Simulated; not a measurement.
Entries from a set of simulations; values are calculated unless marked as measured.

```cif
data_ti3nbal12
_symmetry_space_group_name_H-M 'Cmcm'
_symmetry_Int_Tables_number 63
_cell_length_a 10.8192
_cell_length_b 10.8192
_cell_length_c 8.5672
_cell_angle_alpha 90.000
_cell_angle_beta 90.000
_cell_angle_gamma 90.000
_cell_volume 1002.83
loop_
_atom_site_label
_atom_site_type_symbol
_atom_site_symmetry_multiplicity
_atom_site_Wyckoff_symbol
_atom_site_fract_x
_atom_site_fract_y
_atom_site_fract_z
_atom_site_occupancy
Ti1 Ti 8 g 0.25038 0.62492 0.75000 1
Nb1 Nb 4 c 0.50000 0.87465 0.75000 1
Ti2 Ti 4 c 0.50000 0.37542 0.75000 1
Al1 Al 16 h 0.87476 0.24999 0.00114 1
Al2 Al 8 e 0.62535 0.00000 0.00000 1
Al3 Al 8 e 0.62522 0.50000 0.00000 1
Al4 Al 8 g 0.25124 0.62505 0.25000 1
Al5 Al 4 c 0.50000 0.87378 0.25000 1
Al6 Al 4 c 0.50000 0.37632 0.25000 1
_calc_subject 'Ti3NbAl12 (Ti on 75 % of the Nb sites, one arrangement): spectral function in the small cell's zone'
_calc_method 'DFT, PBE, plane-wave PAW, default files, scalar-relativistic'
_calc_program 'unnamed code'
_calc_settings_of_one_run 'cutoff 420 eV, 4×4×4 k-mesh, Fermi-Dirac occupations, smearing width 0.05 eV, photon energies (21.2, 100, 1486.7, 8047.8, 9251.7) eV, gaussian fwhm 0.45 eV, lorentzian fwhm at zero 0.05 eV, lorentzian slope 0.08 eV per eV, sample temperature 300 K, light linear, emission gaussian fwhm 0.8 eV, DOS method Gaussian, spectral half width 0.05 eV, supercell matrix ([0, 2, 2], [2, 0, 2], [1, 1, 0]), paw'
_calc_cost '3 runs, 78 s in all on 8 threads of Intel Xeon at 2.80GHz (Skylake/Cascade Lake), shared host (the runs of this entry)'
_calc_notes 'The structure was built from a prototype and need not be the compound’s stable phase. The program’s warnings: gradients without spin orbit.'
_calc_least_gap_of_the_main_run_on_its_meshes_and_path 'under 0.05 eV or none'
_calc_weight_of_the_stored_levels_near_the_edges_6_ev_each_way_at_most_held_by_levels_of_under_half_a_state '25 %, in 17.3 levels a point'
_calc_strongest_listed_peak_within_13_ev_of_the_zero_at_1486p7_ev '1.4 eV binding, mostly Nb 4d'
_calc_strongest_listed_peak_within_13_ev_of_the_zero_at_21p2_ev '1.0 eV binding, mostly Ti 3d'
_calc_nb_4d_centre_of_the_filled_part '-2.29 eV (4.8 states an atom)'
```

[Logs are printed without paths, hosts, clocks, repeated set-up lines and the standing remarks that a program may print on its own settings, such as how far it seeks lower states.]

[Hosts, paths, dates, database ids (printed as entryN), source tags and the programs' standing remarks are cut or masked in the printed files.]

[Maps of the electrostatic potential energy from the program leave out the sawtooth potential of an applied field or a dipole correction, so their vacuum need not be flat; work functions include it.]
